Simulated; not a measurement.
The Eliashberg function α²F against phonon energy computed for Ag-Pd-Pd-Pd-Ag stack of (111) layers.

Level of theory: DFT PBEsol, scalar-relativistic, plane waves, PAW; PAW set soft_1. Run with cutoff 420 eV, 6×6×1 k-mesh, Methfessel-Paxton occupations, smearing width 0.2 eV, 12×12×1 scattering mesh, electron occupations off, 2×2×1 q-mesh, PAW set soft 1. Values taken over the cell's volume include its vacuum. The program's warnings: eigensolver not converged, symmetry narrowed by fft grid and vibrations at or below zero. The structure is a hand-built model.

The Eliashberg function α²F has structure finer than the step of the table below, so its rows give means over 1 meV, whole bins alone (the curve runs from 0.107 to 27.4 meV). Peaks (meV: height): α²F 11.1: 0.114, 16.4: 0.231, 19.0: 0.227, 21.2: 0.157, 24.2: 0.0903, 25.5: 0.168; α²F tr 11.1: 0.162, 16.4: 0.279, 19.0: 0.323, 21.2: 0.199, 24.2: 0.149, 25.5: 0.262.

The Eliashberg function α²F by phonon energy; means over each step:

| phonon energy (meV) | α²F | α²F tr |
| --- | --- | --- |
| 1 | 1.4e-4 | 4.2e-5 |
| 2 | 9.3e-4 | 3.2e-4 |
| 3 | 0.00238 | 8.3e-4 |
| 4 | 0.00566 | 0.00200 |
| 5 | 0.0115 | 0.00454 |
| 6 | 0.0191 | 0.00814 |
| 7 | 0.0320 | 0.0165 |
| 8 | 0.0427 | 0.0275 |
| 9 | 0.0580 | 0.0458 |
| 10 | 0.0706 | 0.0769 |
| 11 | 0.0882 | 0.119 |
| 12 | 0.0573 | 0.0599 |
| 13 | 0.0705 | 0.0805 |
| 14 | 0.0941 | 0.114 |
| 15 | 0.125 | 0.150 |
| 16 | 0.164 | 0.202 |
| 17 | 0.158 | 0.205 |
| 18 | 0.153 | 0.214 |
| 19 | 0.190 | 0.265 |
| 20 | 0.106 | 0.137 |
| 21 | 0.135 | 0.178 |
| 22 | 0.115 | 0.166 |
| 23 | 0.0679 | 0.102 |
| 24 | 0.0701 | 0.115 |
| 25 | 0.0976 | 0.160 |
| 26 | 0.126 | 0.205 |

Q: Describe the result.

The coupling constant from the curve is λ = 0.27; modes below 16.0 meV give half. The most distinct maxima of the Eliashberg function α²F (α²F) lie at 11.1, 16.4, 19.0, 21.2 and 25.5 meV, the highest at 16.4 meV. λ = 2∫α²F(ω)/ω dω weights soft modes most: the lower half of the spectrum holds 23 % of the area but 37 % of λ.

Cost of the run (DFPT phonons and electron-phonon coupling, PBEsol, Ag2Pd3, 5 atoms, k-mesh 6×6×1, cutoff 420 eV, q-mesh 2×2×1, dense mesh 12×12×1): 4.3 min of wall time on 4 threads of Arm Neoverse V2, shared host.

[Hosts, paths, dates, database ids (printed as entryN), source tags and the programs' standing remarks are cut or masked in the printed files.]
